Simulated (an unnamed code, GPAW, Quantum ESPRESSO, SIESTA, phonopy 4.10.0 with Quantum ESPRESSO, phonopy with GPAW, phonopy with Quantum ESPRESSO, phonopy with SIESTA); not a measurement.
**ZrSnSe3 (Pm-3m): modes at Γ in several programs**

Is this structure of ZrSnSe3 (Pm-3m) stable at the zone centre, and do the programs agree?

Program: Quantum ESPRESSO 7.5. Level of theory: DFT LDA, plane waves, GBRV ultrasoft pseudopotentials (first level). Results are calculated unless marked as measured.

The structure was built from a prototype and need not be the compound's stable phase.

## (1) The structure

It takes space group Pm-3m (No. 221, cubic). The conventional cell has a = 5.238 Å, b = 5.238 Å, c = 5.238 Å, α = 90.00°, β = 90.00°, γ = 90.00°. Nearest to Sn lie 12 Se at 3.70 Å. Nearest to Zr lie 6 Se at 2.62 Å. Nearest to Se lie 2 Zr at 2.62 Å. Farther neighbours and most contacts between anions are not listed.

## (2) A first look

A cheap run with smearing and empty bands tells whether the crystal has a gap, which sets the smearing width and the k meshes later on.

This step: DFT PBEsol, scalar-relativistic, plane waves, PAW; PAW set soft_1 (unnamed code).

File input.yaml:

```yaml
crystal:
  lattice:
    - [5.238, 0.0, 0.0]
    - [0.0, 5.238, 0.0]
    - [0.0, 0.0, 5.238]
  atoms:
    - { symbol: Sn, position: [0.0, 0.0, 0.0] }
    - { symbol: Zr, position: [0.5, 0.5, 0.5] }
    - { symbol: Se, position: [0.5, 0.5, 0.0] }
    - { symbol: Se, position: [0.5, 0.0, 0.5] }
    - { symbol: Se, position: [0.0, 0.5, 0.5] }
kpoints:
  mp_grid: { grid: [4, 4, 4] }
hamiltonian:
  xc: pbesol
  pseudopotentials: { kind: paw, paw: { folder: soft_1 }, xc_functional: pbe }
scf:
  occupations: { method: gaussian, width: 0.1 }
output:
  forces: true
  stress: true
  eigenvalues: true
```

Run with:

```
$ dft run input.yaml --threads 4 --pin off --max-ram 9216MiB --backend cpu --events-out ev --progress --plain --runs-dir out
```

Numbers of over 12 decimals in the logs are rounded to 6 here.

Log:

```text
Engine: dft, aarch64-unknown-linux-gnu
Pseudopotentials: kind: paw
Pseudopotential: Sn, paw, valence charge 14, recommended cutoff 420 eV (normal), soft_1/Sn.paw
Pseudopotential: Zr, paw, valence charge 12, recommended cutoff 420 eV (normal), soft_1/Zr.paw
Pseudopotential: Se, paw, valence charge 16, recommended cutoff 420 eV (normal), soft_1/Se.paw
Functional definition: PBEsol
  exchange = pbesol_x
  correlation = pbesol_c
Crystal: 5 atoms, lattice volume = 143.713 Å³
Basis set: ecut = 420 eV, 2801 PW (Γ), exchange–correlation on 72×72×72 points (8 copies of the dense FFT grid, shifted against one another)
Bands: 45, of which v1, the nominal top of the filled ones, is band 37 counted from 1 (36 counted from 0)
Symmetry: 48 space group operations
Space group: Pm-3m (ITA 221), of the structure as read, at distance tolerance 5.2e-5 Å
k-points: 10 of 64
[...]
--- Forces (eV/Å), atoms counted from 1 ---
  atom   1  Sn    -0.00000000     0.00000000    -0.00000000
  atom   2  Zr     0.00000000     0.00000000    -0.00000000
  atom   3  Se    -0.00000000    -0.00000000     0.00000000
  atom   4  Se    -0.00000000     0.00000000     0.00000000
  atom   5  Se     0.00000000     0.00000000    -0.00000000
  max |Σ_I F_I| component: 1.01e-29 eV/Å
--- Stress (GPa, compression-positive) ---
       -3.206264       0.000000       0.000000
        0.000000      -3.206264       0.000000
        0.000000       0.000000      -3.206264
  P = ⅓ Tr σ = -3.2063 GPa (-32.063 kbar)
--- Band table (eV; the first three rows and the last of 10) ---
  k-point 0: bands = [... 33 lower, 6.4334, 6.7614, 6.7614, 6.7614, 7.7805, 7.7805, 7.7805, 9.7370, ... 4 higher]
  k-point 1: bands = [... 33 lower, 5.9496, 6.1844, 6.7552, 6.7552, 7.8102, 8.7639, 8.8609, 8.8609, ... 4 higher]
  k-point 2: bands = [... 33 lower, 5.9693, 6.2303, 6.8810, 6.8810, 7.6954, 7.8408, 8.8527, 8.8527, ... 4 higher]
  k-point 9: bands = [... 33 lower, 3.7937, 7.6899, 7.6899, 7.6899, 8.9623, 8.9623, 8.9623, 11.4397, ... 4 higher]
[key lines of the parts left out:]
SCF converged after 9 iterations
Free energy (F): -26353.840376 eV
Fermi energy:    7.688907 eV
```

The job ended after 1.1 s (4 threads of Arm Neoverse V2, shared host; peak memory 0.48 GiB; 3.9 s of CPU time).

Worked out from the results:

- pressure: -3.206 GPa
- volume per atom: 28.74 Å³
- gap on the k-mesh: 0 eV

No gap opens on this mesh, so smearing is kept; the start stands at -3.2 GPa.

## (3) The level's own cell, Quantum ESPRESSO LDA

A level has its own equilibrium cell, which is sought here; levels that aren't relaxed below take the first one's cell. Plane waves with GBRV ultrasoft potentials: the basis doesn't move with the atoms and converges with the cutoff.

This step: DFT LDA, plane waves, GBRV ultrasoft pseudopotentials (Quantum ESPRESSO 7.5).

File relax.py:

```python
import os
import numpy as np
from ase.io import read, write
from ase.calculators.espresso import Espresso, EspressoProfile
from ase.constraints import FixSymmetry
from ase.optimize import BFGS
from ase.filters import FrechetCellFilter

def calculator(label):
    return Espresso(profile=EspressoProfile(command='mpirun -n 4 pw.x -nk 4', pseudo_dir=os.path.abspath('pseudo')), directory=label,
                    pseudopotentials={'Sn': 'Sn.upf', 'Zr': 'Zr.upf', 'Se': 'Se.upf'}, kpts=(8, 8, 8),
                    input_data=dict(ecutwfc=54.0, ecutrho=324.0, occupations='smearing', smearing='fd', degauss=0.00735, conv_thr=1e-10,
                                    mixing_beta=0.7, electron_maxstep=200, tprnfor=True, tstress=True, disk_io='none'))

atoms = read('POSCAR')
atoms.set_constraint(FixSymmetry(atoms, symprec=1e-3))
atoms.calc = calculator('relax')
opt = BFGS(FrechetCellFilter(atoms), trajectory='relax.traj')
if not opt.run(fmax=0.002, steps=80):
    raise RuntimeError('relaxation not converged')
print('cell', atoms.cell.cellpar().round(4), 'volume per atom', round(atoms.get_volume() / len(atoms), 4))
```

File POSCAR:

```
Sn Zr Se
 1.0000000000000000
     5.2380000000000004    0.0000000000000000    0.0000000000000000
     0.0000000000000000    5.2380000000000004    0.0000000000000000
     0.0000000000000000    0.0000000000000000    5.2380000000000004
 Sn  Zr  Se 
   1   1   3
Direct
  0.0000000000000000  0.0000000000000000  0.0000000000000000
  0.5000000000000000  0.5000000000000000  0.5000000000000000
  0.5000000000000000  0.5000000000000000  0.0000000000000000
  0.5000000000000000  0.0000000000000000  0.5000000000000000
  0.0000000000000000  0.5000000000000000  0.5000000000000000
```

Run with:

```
$ python relax.py
```

Log:

```text
[clock times left out]
Step          Energy          fmax
BFGS:    0    -5278.383794        0.893548
BFGS:    1    -5278.414594        0.815758
BFGS:    2    -5278.544633        0.086255
BFGS:    3    -5278.548507        0.007282
BFGS:    4    -5278.548360        0.000438
cell [ 5.0986  5.0986  5.0986 90.     90.     90.    ] volume per atom 26.5091
```

The steps of the relaxation:

| step | energy less that of the first step (eV) | volume (Å³) |
| --- | --- | --- |
| 1 | 0.0000 | 143.71 |
| 2 | -0.0308 | 142.62 |
| 3 | -0.1608 | 131.61 |
| 4 | -0.1647 | 132.62 |
| 5 | -0.1646 | 132.55 |

| conventional cell, symmetrised | before | after | change |
| --- | --- | --- | --- |
| a (Å) | 5.238 | 5.099 | -2.7 % |
| b (Å) | 5.238 | 5.099 | -2.7 % |
| c (Å) | 5.238 | 5.099 | -2.7 % |
| volume (Å³/atom) | 28.74 | 26.51 | -7.8 % |

Final coordinates:

```
CELL_PARAMETERS angstrom
5.09865 0.00000 0.00000
0.00000 5.09865 0.00000
0.00000 0.00000 5.09865
ATOMIC_POSITIONS crystal
Sn 0.00000 0.00000 0.00000
Zr 0.50000 0.50000 0.50000
Se 0.50000 0.50000 0.00000
Se 0.50000 0.00000 0.50000
Se 0.00000 0.50000 0.50000
```

Numbers from this step:

```yaml
volume_per_atom: 26.51 Å³
```

The cutoff is raised for this step, since the stress converges more slowly than the forces and a low one would shrink the cell.

## (4) Displaced cells, Quantum ESPRESSO LDA (own cell)

At the zone centre all cells move alike, so single atoms of the unit cell are moved, by 0.03 Å along the few directions that symmetry leaves unlike.

File forces.py:

```python
import os
import numpy as np
from ase.io import read, write
from ase.calculators.espresso import Espresso, EspressoProfile
from glob import glob

def calculator(label):
    return Espresso(profile=EspressoProfile(command='mpirun -n 4 pw.x -nk 4', pseudo_dir=os.path.abspath('pseudo')), directory=label,
                    pseudopotentials={'Sn': 'Sn.upf', 'Zr': 'Zr.upf', 'Se': 'Se.upf'}, kpts=(8, 8, 8),
                    input_data=dict(ecutwfc=40.0, ecutrho=240.0, occupations='smearing', smearing='fd', degauss=0.00735, conv_thr=1e-10,
                                    mixing_beta=0.7, electron_maxstep=200, tprnfor=True, tstress=False, disk_io='none'))

forces = []
for name in sorted(glob('POSCAR-*')):
    atoms = read(name, format='vasp')
    atoms.calc = calculator(name.replace('POSCAR', 'disp'))
    forces.append(atoms.get_forces())
    print(name, 'energy', round(atoms.get_potential_energy(), 6), 'eV  largest force', round(float(abs(forces[-1]).max()), 5), 'eV/A', flush=True)
np.save('forces.npy', np.array(forces))
```

File POSCAR:

```
Sn Zr Se
 1.0000000000000000
     5.0986458000000026    0.0000000000000000    0.0000000000000000
     0.0000000000000000    5.0986458000000026    0.0000000000000000
     0.0000000000000000    0.0000000000000000    5.0986458000000026
 Sn  Zr  Se 
   1   1   3
Direct
  0.0000000000000000  0.0000000000000000  0.0000000000000000
  0.5000000000000000  0.5000000000000000  0.5000000000000000
  0.5000000000000000  0.5000000000000000  0.0000000000000000
  0.5000000000000000  0.0000000000000000  0.5000000000000000
  0.0000000000000000  0.5000000000000000  0.5000000000000000
```

File displace.py:

```python
import phonopy
from phonopy.interface.calculator import read_crystal_structure, write_supercells_with_displacements

cell, info = read_crystal_structure('POSCAR', interface_mode='vasp')
ph = phonopy.Phonopy(cell, supercell_matrix=[1, 1, 1], primitive_matrix='P')
ph.generate_displacements(distance=0.03)
write_supercells_with_displacements('vasp', ph.supercell, ph.supercells_with_displacements)
ph.save('phonopy_disp.yaml')
print(len(ph.supercells_with_displacements), 'displaced supercells of', len(ph.supercell), 'atoms')
```

Run with:

```
$ python displace.py
$ python forces.py
```

Log:

```text
POSCAR-001 energy -5278.420782 eV  largest force 0.09394 eV/A
POSCAR-002 energy -5278.417122 eV  largest force 0.27914 eV/A
POSCAR-003 energy -5278.416484 eV  largest force 0.29763 eV/A
```

The largest force components lie between 0.094 and 0.30 eV/Å. The forces are taken at 40 Ry, well under the cutoff of the relaxation, so they carry a larger basis error.

## (5) From forces to phonons, Quantum ESPRESSO LDA (own cell)

Forces over shifts give the constants, symmetry fills in the rest, and the drift of the forces is removed so that the acoustic modes vanish at Γ.

File phonons.py:

```python
import numpy as np
import phonopy

ph = phonopy.load('phonopy_disp.yaml', produce_fc=False, is_nac=False)
f = np.load('forces.npy')
ph.forces = f - f.mean(axis=1, keepdims=True)
ph.produce_force_constants()
ph.symmetrize_force_constants()
ph.run_qpoints([[0, 0, 0]])
print('THz', np.round(ph.qpoints.frequencies[0], 3))
ph.set_irreps([0, 0, 0], degeneracy_tolerance=0.05)
ph.show_irreps()
```

Run with:

```
$ python phonons.py
```

Log:

```text
THz [-3.308 -3.308 -3.308 -2.577 -2.577 -2.577 -1.89  -1.89  -1.89   0.
  0.     0.     7.873  7.873  7.873]

-------------------------------
  Irreducible representations
-------------------------------
q-point: [0. 0. 0.]
Point group: m-3m
Point group at q-point: m-3m

Original rotation matrices:

     1         2         3         4         5         6
 --------  --------  --------  --------  --------  --------
  1  0  0  -1  0  0   0 -1  0   0  1  0  -1  0  0   1  0  0
  0  1  0   0 -1  0   1  0  0  -1  0  0   0 -1  0   0  1  0
  0  0  1   0  0 -1   0  0  1   0  0 -1   0  0  1   0  0 -1

     7         8         9        10        11        12
 --------  --------  --------  --------  --------  --------
  0  1  0   0 -1  0   1  0  0  -1  0  0   0 -1  0   0  1  0
 -1  0  0   1  0  0   0 -1  0   0  1  0  -1  0  0   1  0  0
  0  0  1   0  0 -1   0  0 -1   0  0  1   0  0 -1   0  0  1

    13        14        15        16        17        18
 --------  --------  --------  --------  --------  --------
 -1  0  0   1  0  0   0  1  0   0 -1  0   0  0  1   0  0 -1
  0  1  0   0 -1  0   1  0  0  -1  0  0   1  0  0  -1  0  0
  0  0 -1   0  0  1   0  0 -1   0  0  1   0  1  0   0 -1  0

    19        20        21        22        23        24
 --------  --------  --------  --------  --------  --------
  0  0  1   0  0 -1   0  0  1   0  0 -1   0  0  1   0  0 -1
  0 -1  0   0  1  0  -1  0  0   1  0  0   0  1  0   0 -1  0
  1  0  0  -1  0  0   0 -1  0   0  1  0  -1  0  0   1  0  0

    25        26        27        28        29        30
 --------  --------  --------  --------  --------  --------
  0  0 -1   0  0  1   0  0 -1   0  0  1   0  0 -1   0  0  1
  1  0  0  -1  0  0   0 -1  0   0  1  0  -1  0  0   1  0  0
  0 -1  0   0  1  0  -1  0  0   1  0  0   0  1  0   0 -1  0

    31        32        33        34        35        36
 --------  --------  --------  --------  --------  --------
  0  0 -1   0  0  1   0  1  0   0 -1  0   1  0  0  -1  0  0
[...]
37        38        39        40        41        42
 --------  --------  --------  --------  --------  --------
[...]
43        44        45        46        47        48
 --------  --------  --------  --------  --------  --------
[...]
Transformation matrix:

 1.000  0.000  0.000
 0.000  1.000  0.000
 0.000  0.000  1.000

Rotation matrices after transformation matrix:

     E         i        C4        S4       C4^2       sgh
 --------  --------  --------  --------  --------  --------
[...]
C4        S4       C4^2       sgh       C2        sgd
 --------  --------  --------  --------  --------  --------
[...]
C4^2       sgh       C2        sgd       C3        S6
 --------  --------  --------  --------  --------  --------
[...]
C2        sgd       C3        S6        C4        S4
 --------  --------  --------  --------  --------  --------
[...]
C3        S6        C2        sgd       C3        S6
 --------  --------  --------  --------  --------  --------
[...]
C4        S4        C3        S6        C4        S4
 --------  --------  --------  --------  --------  --------
[...]
0  1  0   0 -1  0   0  0  1   0  0 -1   0  0  1   0  0 -1
  1  0  0  -1  0  0   1  0  0  -1  0  0   0 -1  0   0  1  0

    C3        S6        C2        sgd       C3        S6
 --------  --------  --------  --------  --------  --------
  0 -1  0   0  1  0  -1  0  0   1  0  0   0 -1  0   0  1  0
  0  0  1   0  0 -1   0  0  1   0  0 -1   0  0 -1   0  0  1
 -1  0  0   1  0  0   0  1  0   0 -1  0   1  0  0  -1  0  0

    C2        sgd       C3        S6        C4        S4
 --------  --------  --------  --------  --------  --------
 -1  0  0   1  0  0   0  1  0   0 -1  0   1  0  0  -1  0  0
  0  0 -1   0  0  1   0  0 -1   0  0  1   0  0 -1   0  0  1
  0 -1  0   0  1  0  -1  0  0   1  0  0   0  1  0   0 -1  0

Character table:

  1 (  -3.308): T1u
    ( 3,   0.0) ( 3, 180.0) ( 1,   0.0) ( 1, 180.0) ( 1, 180.0) ( 1,   0.0)
    ( 1,   0.0) ( 1, 180.0) ( 1, 180.0) ( 1,   0.0) ( 1, 180.0) ( 1,   0.0)
    ( 1, 180.0) ( 1,   0.0) ( 1, 180.0) ( 1,   0.0) ( 0,   0.0) ( 0,   0.0)
    ( 1, 180.0) ( 1,   0.0) ( 0,   0.0) ( 0,   0.0) ( 1,   0.0) ( 1, 180.0)
    ( 0,   0.0) ( 0,   0.0) ( 1, 180.0) ( 1,   0.0) ( 0,   0.0) ( 0,   0.0)
    ( 1,   0.0) ( 1, 180.0) ( 0,   0.0) ( 0,   0.0) ( 1,   0.0) ( 1, 180.0)
    ( 0,   0.0) ( 0,   0.0) ( 1, 180.0) ( 1,   0.0) ( 0,   0.0) ( 0,   0.0)
    ( 1, 180.0) ( 1,   0.0) ( 0,   0.0) ( 0,   0.0) ( 1,   0.0) ( 1, 180.0)

  4 (  -2.577): T2u
    ( 3,   0.0) ( 3, 180.0) ( 1, 180.0) ( 1,   0.0) ( 1, 180.0) ( 1,   0.0)
    ( 1, 180.0) ( 1,   0.0) ( 1, 180.0) ( 1,   0.0) ( 1,   0.0) ( 1, 180.0)
    ( 1, 180.0) ( 1,   0.0) ( 1,   0.0) ( 1, 180.0) ( 0,   0.0) ( 0,   0.0)
    ( 1,   0.0) ( 1, 180.0) ( 0,   0.0) ( 0,   0.0) ( 1, 180.0) ( 1,   0.0)
    ( 0,   0.0) ( 0,   0.0) ( 1,   0.0) ( 1, 180.0) ( 0,   0.0) ( 0,   0.0)
    ( 1, 180.0) ( 1,   0.0) ( 0,   0.0) ( 0,   0.0) ( 1, 180.0) ( 1,   0.0)
    ( 0,   0.0) ( 0,   0.0) ( 1,   0.0) ( 1, 180.0) ( 0,   0.0) ( 0,   0.0)
    ( 1,   0.0) ( 1, 180.0) ( 0,   0.0) ( 0,   0.0) ( 1, 180.0) ( 1,   0.0)

  7 (  -1.890): T1u
[...]
10 (  -0.000): T1u
[...]
13 (   7.873): T1u
    ( 3,   0.0) ( 3, 180.0) ( 1,   0.0) ( 1, 180.0) ( 1, 180.0) ( 1,   0.0)
    ( 1,   0.0) ( 1, 180.0) ( 1, 180.0) ( 1,   0.0) ( 1, 180.0) ( 1,   0.0)
    ( 1, 180.0) ( 1,   0.0) ( 1, 180.0) ( 1,   0.0) ( 0,   0.0) ( 0,   0.0)
    ( 1, 180.0) ( 1,   0.0) ( 0,   0.0) ( 0,   0.0) ( 1,   0.0) ( 1, 180.0)
    ( 0,   0.0) ( 0,   0.0) ( 1, 180.0) ( 1,   0.0) ( 0,   0.0) ( 0,   0.0)
    ( 1,   0.0) ( 1, 180.0) ( 0,   0.0) ( 0,   0.0) ( 1,   0.0) ( 1, 180.0)
    ( 0,   0.0) ( 0,   0.0) ( 1, 180.0) ( 1,   0.0) ( 0,   0.0) ( 0,   0.0)
    ( 1, 180.0) ( 1,   0.0) ( 0,   0.0) ( 0,   0.0) ( 1,   0.0) ( 1, 180.0)
```

Worked out from the results:

| Item | Value |
| --- | --- |
| highest optical zone-centre mode (no LO-TO term) | 262.6 cm⁻¹ |
| lowest optical zone-centre mode | -110.3 cm⁻¹ |

No LO-TO term; unit eigenvectors of the mass-weighted matrix. The modes at Γ (shares of kinetic energy by element, %) (negative means imaginary):

| mode | frequency (cm⁻¹) | symmetry | Sn % | Zr % | Se % |
| --- | --- | --- | --- | --- | --- |
| 1 | -110.3 | T1u | 52 | 2 | 46 |
| 2 | -110.3 | T1u | 52 | 2 | 46 |
| 3 | -110.3 | T1u | 52 | 2 | 46 |
| 4 | -86.0 | T2u | 0 | 0 | 100 |
| 5 | -86.0 | T2u | 0 | 0 | 100 |
| 6 | -86.0 | T2u | 0 | 0 | 100 |
| 7 | -63.0 | T1u | 21 | 53 | 26 |
| 8 | -63.0 | T1u | 21 | 53 | 26 |
| 9 | -63.0 | T1u | 21 | 53 | 26 |
| 10 | 0.0 | T1u | 27 | 20 | 53 |
| 11 | 0.0 | T1u | 27 | 20 | 53 |
| 12 | 0.0 | T1u | 27 | 20 | 53 |
| 13 | 262.6 | T1u | 0 | 25 | 75 |
| 14 | 262.6 | T1u | 0 | 25 | 75 |
| 15 | 262.6 | T1u | 0 | 25 | 75 |

Displacements in mode 2 (-110.3 cm⁻¹), the largest set to 1:
```
Sn1  1.00  0.08  0.03
Zr2  0.22  0.02  0.01
Se3 -0.81 -0.07  0.00
Se4 -0.81 -0.01 -0.02
Se5 -0.13 -0.07 -0.02
```

Displacements in mode 15 (262.6 cm⁻¹), the largest set to 1:
```
Sn1  0.00  0.00 -0.01
Zr2  0.00 -0.08 -0.55
Se3  0.00 -0.03  1.00
Se4  0.00  0.15 -0.17
Se5  0.00 -0.03 -0.17
```

The lowest optical mode at Γ is imaginary, 110i cm⁻¹.

## (6) The level's own cell, GPAW LDA

A level has its own equilibrium cell, which is sought here; levels that aren't relaxed below take the first one's cell. Plane waves don't move with the atoms and converge with the cutoff; the PAW setups add fixed atomic parts.

This step: DFT LDA, scalar-relativistic, plane waves, GPAW PAW setups (GPAW 26.7.0).

File relax.py:

```python
import os
import numpy as np
from ase.io import read, write
from gpaw import GPAW, PW, FermiDirac
from ase.constraints import FixSymmetry
from ase.optimize import BFGS
from ase.filters import FrechetCellFilter

def calculator(label):
    return GPAW(mode=PW(650), xc='LDA', kpts={'size': (8, 8, 8), 'gamma': True}, occupations=FermiDirac(0.1),
                convergence={'forces': 1e-4, 'density': 1e-7}, maxiter=200, txt=label + '.txt')

atoms = read('POSCAR')
atoms.set_constraint(FixSymmetry(atoms, symprec=1e-3))
atoms.calc = calculator('relax')
opt = BFGS(FrechetCellFilter(atoms), trajectory='relax.traj')
if not opt.run(fmax=0.002, steps=80):
    raise RuntimeError('relaxation not converged')
print('cell', atoms.cell.cellpar().round(4), 'volume per atom', round(atoms.get_volume() / len(atoms), 4))
```

POSCAR is that of step 4.

Run with:

```
$ mpirun -n 4 gpaw python relax.py
```

Log:

```text
[clock times left out]
Step          Energy          fmax
BFGS:    0      -28.199512        0.007994
BFGS:    1      -28.199520        0.007180
BFGS:    2      -28.199535        0.000044
cell [ 5.0998  5.0998  5.0998 90.     90.     90.    ] volume per atom 26.5269
cell [ 5.0998  5.0998  5.0998 90.     90.     90.    ] volume per atom 26.5269
cell [ 5.0998  5.0998  5.0998 90.     90.     90.    ] volume per atom 26.5269
cell [ 5.0998  5.0998  5.0998 90.     90.     90.    ] volume per atom 26.5269
```

Little changed from the start: no atom moved by 0.005 Å and no cell edge by 0.1 %.

Worked out from the results:

```
volume per atom : 26.53 Å³
```

Its volume is 0.1 % above that of the first level. The cutoff is raised for this step, since the stress converges more slowly than the forces and a low one would shrink the cell.

[end of part 1 of 3]

[Host names and launcher messages were left out of these logs when they were recorded.]

[Logs are printed without paths, hosts, clocks, repeated set-up lines and the standing remarks that a program may print on its own settings, such as how far it seeks lower states.]

[Hosts, paths, dates, database ids (printed as entryN), source tags and the programs' standing remarks are cut or masked in the printed files.]
